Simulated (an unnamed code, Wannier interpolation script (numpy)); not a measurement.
**Berry curvature and Hall response of free-standing square Fe monolayer, spacing 2.394 A**

Wanted: a Wannier model of free-standing square Fe monolayer, spacing 2.394 A with spin–orbit coupling, checked against the run, and its Hall response.

Method: PBE, plane waves, spinors with spin–orbit coupling; Wannier interpolation on the unnamed code's states.

This is a report of a sequence of runs, with most program output left out.

## Step 1: Starting point

The cell holds 2 atoms: 2 Fe. Cell: a = 2.394 Å, b = 4.788 Å, c = 14.000 Å, α = 90.0°, β = 90.0°, γ = 90.0°. model lattice. Vacuum lies along c.

 

## Step 2: SCF on spinors

Without spin–orbit coupling the anomalous Hall conductivity of a collinear magnet vanishes, so the run uses two-component states. It also sets the energy scale for the windows of the Wannier step. With the coupling on, the direction of the moments lowers the symmetry and decides which components may be finite. A path through the zone is solved too, as a test for the model.

Starting order: signs +− on the magnetic atoms, majority spin along (0.00, 0.00, 1.00).

File input.yaml:

```yaml
crystal:
  lattice:
    - [2.394, 0.0, 0.0]
    - [0.0, 4.788, 0.0]
    - [0.0, 0.0, 14.0]
  atoms:
    - { symbol: Fe, position: [0.0, 0.0, 0.5], spin: 2.8, spin_axis: [0.0, 0.0, 1.0] }
    - { symbol: Fe, position: [0.0, 0.5, 0.5], spin: 2.8, spin_axis: [0.0, 0.0, -1.0] }
kpoints:
  mp_grid: { grid: [9, 5, 1] }
  band_path:
    path:
      - [0.0, 0.0, 0.0]
      - [0.5, 0.0, 0.0]
      - [0.5, 0.5, 0.0]
      - [0.0, 0.5, 0.0]
      - [0.0, 0.0, 0.0]
    npoints: 15
scf:
  occupations: { method: fermi_dirac, width: 0.05 }
  n_extra_bands: 22
  max_iter: 120
hamiltonian:
  xc: pbe
  pseudopotentials: { kind: nc_fr }
magnetization:
  noncollinear: true
  spin_orbit: true
basis:
  ecutwfc: 980.0
output:
  write_bands: true
  eigenvalues: true
checkpoint:
  write: ck
```

Command:

```console
> dft run input.yaml --threads 4 --pin off --max-ram 10240MiB --backend cpu --events-out ev --progress --plain --runs-dir out
```

It took 48 s on 4 threads of Intel Xeon Platinum 8559C (Emerald Rapids), shared host; peak memory 2.5 GiB; 3.2 min of CPU time.

This step gave:

| Item | Value |
| --- | --- |
| Fermi energy | -0.8593 eV |
| magnetization | 0 μB |

Spin moment about the atom, smooth weight 0.5 Å wide by atom:

| atom | x (μB) | y (μB) | z (μB) | size |
| --- | --- | --- | --- | --- |
| Fe1 | 0.00 | 0.00 | 2.58 | 2.58 |
| Fe2 | 0.00 | 0.00 | -2.58 | 2.58 |

The run ends antiferromagnetic, in the typed pattern.

The cutoff lies under the one recommended for these potentials, to save time; total energies need not be converged at it.

## Step 3: The Wannier set

Hall sums need up to millions of k-points, far too many to solve directly. Wannier functions carry the Hamiltonian from a coarse mesh to any point. States in the frozen window are kept exactly on the mesh, and the wide outer window gives the s and p orbitals states to project on.

Trial orbitals: Fe 4s, Fe 4p and Fe 3d (36 spinor functions). The windows are counted from the Fermi energy of the run before: outer to 38.0 eV above it, frozen to 3.0 eV.

input.yaml, the sections that differ from step 2:

```yaml
kpoints:
  mp_grid: { grid: [9, 5, 1] }
checkpoint:
  read: ck
  post_process_only: true
output:
  wannier:
    kmesh: [6, 3, 1]
    projections:
      - { species: Fe, l: s, shell: 4 }
      - { species: Fe, l: p, shell: 4 }
      - { species: Fe, l: d, shell: 3 }
    seedname: w
    disentanglement:
      window: [-6.76, 37.14]
      frozen_window: [-6.76, 2.14]
      conv_tol: 1.0e-07
      mix: 0.5
    minimise: true
    conv_tol: 1.0e-05
    max_iter: 1500
    write_tb: true
    ahc: { kmesh: [18, 9, 1], sigma_tolerance_s_per_cm: 25.0 }
# crystal, scf, hamiltonian, magnetization, basis: as in step 2
```

Run time: 2.6 min. Hardware: 4 threads; peak memory 4.9 GiB; 10 min of CPU time.

Numbers from this step:

| Quantity | Value |
| --- | --- |
| gauge-invariant spread | 28.26 Å² |
| total spread | 35.13 Å² |
| line searches of the spread | 57 |
| subspace iterations | 118 |
| mean miss of frozen states between mesh points | 0.01768 eV |

w.ahc.toml

```text
mesh = [18, 9, 1]
sigma_tolerance_s_per_cm = 25.0
# the errors of sigma are of its sum over the zone: they say nothing of the Wannier model that is summed
dis_n_iter = 118
dis_converged = true
minimise_n_iter = 57
minimise_converged = true
minimise_end = "settled"
b_vectors_match_mmn = true
fermi_source = "both-meshes"

[[fermi]]
fermi_ev = -0.8531
sigma_source = "wannier-interpolation"
sigma_s_per_cm = [-0.0248, -0.0146, -1.1705]

[fermi.scan]
fermi_ev = -0.8531
bz_sum = "stratified"
sigma_s_per_cm = [-0.0248, -0.0146, -1.1705]
sigma_error_s_per_cm = [0.0559, 0.0318, 0.6247]
stratified_sigma_s_per_cm = [-0.0248, -0.0146, -1.1705]
stratified_standard_error_s_per_cm = [0.0559, 0.0318, 0.6247]
near_crossing_error_s_per_cm = 5.4698
filled_states_min_max = [14, 20]
cells_refined = 0

[fermi.scan.terms_ang2]
omega_bar = [-0.0000, -0.0000, -0.0000]
d_a = [0.0001, 0.0000, 0.0004]
d_d = [0.0000, 0.0000, 0.0072]
```

The run warns that some states missed the solver's threshold; the test on the path below shows whether that reached the model.

## Step 4: Sums over the zone

Now the model is summed over the zone. Several meshes show the convergence; the finer ones use the symmetry of the state to skip equivalent points.

A script picks the subspace from the projections, lowers the spread by a short descent, and takes spin and orbital operators from the orthonormalised projections. Pairs of states closer than 0.02 eV are damped in the spin and orbital sums (the key broadening serves the optics alone). Meshes are rounded to multiples of the Wannier mesh, and the results are averaged over the point group, which imposes its zeros and equalities. The tops of the windows are set anew from the energies on the Wannier mesh. The key l_leaves_out drops the listed p shells from the orbital operator. The cell holds 14.0 Å along the normal, vacuum included. Logs give S/cm of that cell; tables and results give the sheet's conductance, and components with a current or field along the normal have no meaning. The axis is that of the majority spin, which the programs print as a positive magnetization.

File berry.in:

```
seed = w
model = projections
fermi_energy = -0.85928
temperature = 300
threads = 4
electrons = 16
moments = 0.000 -0.000 2.576  -0.000 0.000 -2.576
meshes = 66 33 1  144 72 1  216 108 1
reduce_mesh = true
outer_window = -6.76 37.03
frozen_window = -6.76 2.14
subspace_iterations = 15
spread_steps = 150
start = atomic
l_leaves_out = 3 4  # p shells of the metals
broadening = 0.2
plane = -0.5 -0.5 -0.0  1 0 0  0 1 0
plane_points = 61
node_window = 0.2
node_mesh = 14
tight_binding_limit = true
bands_file = bands.tsv
path = 0 0 0  0.5 0 0  0.5 0.5 0  0 0.5 0  0 0 0
check_window = 1.5
```

Command:

```console
> python berry.py berry.in
```

Wall time 17 s (4 threads); peak memory 0.4 GiB.

The model follows the run's bands within 1.5 eV of the Fermi energy to 27 meV r.m.s. and 161 meV at worst, inside the 50 and 400 meV that were set as limits.

Wannier model against the run's bands. Electronic bands along the path, in eV, zero at the Fermi level of the self-consistent run; # counts the bands kept:

| point | #13 | #14 | #15 | #16 | #17 | #18 | #19 | #20 |
| --- | --- | --- | --- | --- | --- | --- | --- | --- |
| Γ | -1.37 | -1.37 | -0.01 | -0.01 | 0.24 | 0.24 | 0.26 | 0.26 |
| 0.47 of the way | -0.65 | -0.65 | -0.21 | -0.21 | 0.40 | 0.40 | 0.48 | 0.48 |
| X | -0.15 | -0.15 | 0.62 | 0.62 | 0.87 | 0.87 | 1.10 | 1.10 |
| 0.47 of the way | -0.93 | -0.93 | 0.44 | 0.44 | 0.74 | 0.74 | 1.35 | 1.35 |
| S | -1.12 | -1.12 | -0.27 | -0.27 | 0.21 | 0.21 | 1.28 | 1.28 |
| 0.53 of the way | -0.97 | -0.97 | -0.73 | -0.73 | -0.27 | -0.27 | -0.10 | -0.10 |
| Y | -1.49 | -1.49 | -1.36 | -1.36 | -0.94 | -0.94 | 0.15 | 0.15 |
| 0.47 of the way | -1.37 | -1.37 | -0.65 | -0.65 | -0.63 | -0.63 | 0.20 | 0.20 |
| Γ | -1.37 | -1.37 | -0.01 | -0.01 | 0.24 | 0.24 | 0.26 | 0.26 |

The same for DFT:

| point | #13 | #14 | #15 | #16 | #17 | #18 | #19 | #20 |
| --- | --- | --- | --- | --- | --- | --- | --- | --- |
| Γ | -1.37 | -1.37 | -0.01 | -0.01 | 0.24 | 0.24 | 0.26 | 0.26 |
| X | -0.15 | -0.15 | 0.62 | 0.62 | 0.87 | 0.87 | 1.10 | 1.10 |
| S | -1.12 | -1.12 | -0.21 | -0.21 | 0.21 | 0.21 | 1.29 | 1.29 |
| Y | -1.46 | -1.46 | -1.36 | -1.36 | -0.92 | -0.92 | 0.15 | 0.15 |
| Γ | -1.37 | -1.37 | -0.01 | -0.01 | 0.24 | 0.24 | 0.26 | 0.26 |

On the meshes from coarse to fine the spin Hall component z:xy at 300 K reads 0.868, 0.334 and 0.280 (hbar/e) e²/h. The last step changes it by about 19 %, so the sum is not converged.

T = 300 K, mesh [216, 108, 1]. Spin Hall conductivity, z:xy against shift of the Fermi energy, zero at the neutral filling:

shift of the Fermi energy (eV), spin Hall conductivity, z:xy ((hbar/e) e²/h) and a bar from the least value:
```
    -1.50      0.020 ##############
    -1.40      0.025 ##############
    -1.35      0.026 ##############
    -1.25      0.029 ##############
    -1.20      0.031 ##############
    -1.10      0.047 ###############
    -1.00      0.058 ###############
    -0.95      0.055 ###############
    -0.85      0.057 ###############
    -0.75      0.026 ##############
    -0.70      0.009 #############
    -0.60     -0.058 ###########
    -0.55     -0.102 ##########
    -0.45     -0.032 ############
    -0.35     -0.001 #############
    -0.30     -0.061 ###########
    -0.20     -0.421 
    -0.10      0.065 ###############
    -0.05      0.315 #######################
     0.00      0.280 ######################
     0.05      0.199 ###################
     0.10      0.223 ####################
     0.20      0.537 ##############################
     0.30      0.352 ########################
     0.35      0.261 #####################
     0.45      0.227 ####################
     0.55      0.116 #################
     0.60      0.046 ###############
     0.70      0.065 ###############
     0.75      0.077 ################
     0.85      0.069 ###############
     0.95      0.049 ###############
     1.00      0.043 ###############
     1.10      0.077 ################
     1.20      0.344 ########################
     1.25      0.481 ############################
     1.35      0.129 #################
     1.40     -0.082 ###########
     1.50     -0.005 #############
```

The magnetic point group allows no Hall current in the plane, so the Hall and Nernst sums vanish at every filling.

## Step 5: The same on the program's own minimised functions

The Hall conductivity doesn't hang on the choice of functions if both span the same states, so a second set is a check.

File berry.in:

```
seed = w
model = tb_file
fermi_energy = -0.85928
temperature = 300
threads = 4
electrons = 16
moments = 0.000 -0.000 2.576  -0.000 0.000 -2.576
meshes = 66 33 1  144 72 1
all_quantities = false
reduce_mesh = true
bands_file = bands.tsv
path = 0 0 0  0.5 0 0  0.5 0.5 0  0 0.5 0  0 0 0
check_window = 1.5
```

Command:

```console
> python berry.py berry.in
```

Wall time 2.2 s (4 threads); peak memory 0.1 GiB; 6.2 s of CPU time.

Numbers from this step:

```
miss along the path near the Fermi energy, r.m.s. : 0.02018 eV
total spread                                      : 35.13 Å²
```

## Step 6: A variant

One choice of the model is changed to see whether the results hang on it: a long subspace iteration.

File berry.in:

```
seed = w
model = projections
fermi_energy = -0.85928
temperature = 300
threads = 4
electrons = 16
moments = 0.000 -0.000 2.576  -0.000 0.000 -2.576
meshes = 66 33 1  144 72 1
reduce_mesh = true
outer_window = -6.76 37.03
frozen_window = -6.76 2.14
spread_steps = 150
start = atomic
l_leaves_out = 3 4  # p shells of the metals
broadening = 0.2
subspace_iterations = 120
bands_file = bands.tsv
path = 0 0 0  0.5 0 0  0.5 0.5 0  0 0.5 0  0 0 0
check_window = 1.5
```

Command:

```console
> python berry.py berry.in
```

Elapsed: 24 s, on 4 threads; peak memory 0.41 GiB.

This step gave:

- gauge-invariant spread: 27.91 Å²
- miss along the path near the Fermi energy, r.m.s.: 0.02689 eV
- miss along the path near the Fermi energy, largest: 0.1965 eV
- total spread: 35.79 Å²

On the same mesh the spin Hall value goes from 0.334 to 0.215 (hbar/e) e²/h, a change of 36 %, on a mesh that isn't converged, so noise and choice aren't told apart.

## Step 7: Another try

The frozen window is ended under the Fermi energy on purpose, to show what it protects.

berry.in: that of step 6 with these lines changed.

```diff
@@ -10,3 +10,3 @@
 outer_window = -6.76 37.03
-frozen_window = -6.76 2.14
+subspace_iterations = 15
 spread_steps = 150
@@ -15,3 +15,3 @@
 broadening = 0.2
-subspace_iterations = 120
+frozen_window = -6.76 -1.36
 bands_file = bands.tsv
```

Command:

```console
> python berry.py berry.in
```

It took 8.8 s on 4 threads; peak memory 0.41 GiB.

Read from the output:

```
gauge-invariant spread                             : 24.71 Å²
miss along the path near the Fermi energy, r.m.s.  : 0.1067 eV
miss along the path near the Fermi energy, largest : 0.5506 eV
total spread                                       : 39.99 Å²
```

The miss along the path goes from 27 to 107 meV r.m.s. This model isn't held to the run's states at the Fermi energy, so its sums don't count.

## Step 8: Results

* state: antiferromagnetic
* anomalous Hall conductivity at 300 K, σ_xy: 0 e²/h
* spin Hall conductivity z:xy (spin:current,field) at 300 K: 0.28 (hbar/e) e²/h
* Wannier functions: 36, miss along the path 27 meV r.m.s. near the Fermi energy

No anomalous Hall current flows in this state. The spin Hall conductivity z:xy is 0.28 (hbar/e) e²/h. In doubt: the spin Hall value (not converged in the mesh). The magnetic point group allows no Hall current in the plane, so the Hall and Nernst sums vanish at every filling. In the results only the spin Hall component with the spin along the moments is given; where spin–orbit splittings are small, it also hangs on the damping of close pairs (0.02 eV here). Only the intrinsic part is computed; wherever there are carriers, scattering adds side-jump and skew parts of either sign. The typed magnetic state was kept; it was not shown to be the lowest, and a real sample may order otherwise. The atoms were not relaxed.

[Logs and program files are shortened in this print: banners, set-up blocks, solver, clock and traceback lines can be left out without a mark of their own.]

[Logs are printed without paths, hosts, clocks, repeated set-up lines and the standing remarks that a program may print on its own settings, such as how far it seeks lower states.]

[Hosts, paths, dates, database ids (printed as entryN), source tags and the programs' standing remarks are cut or masked in the printed files.]

[Where a cell is said to come from a database of computed structures, the database is the Materials Project.]

[Lattice constants of own cells that a recipe calls measured were typed without a cited source.]
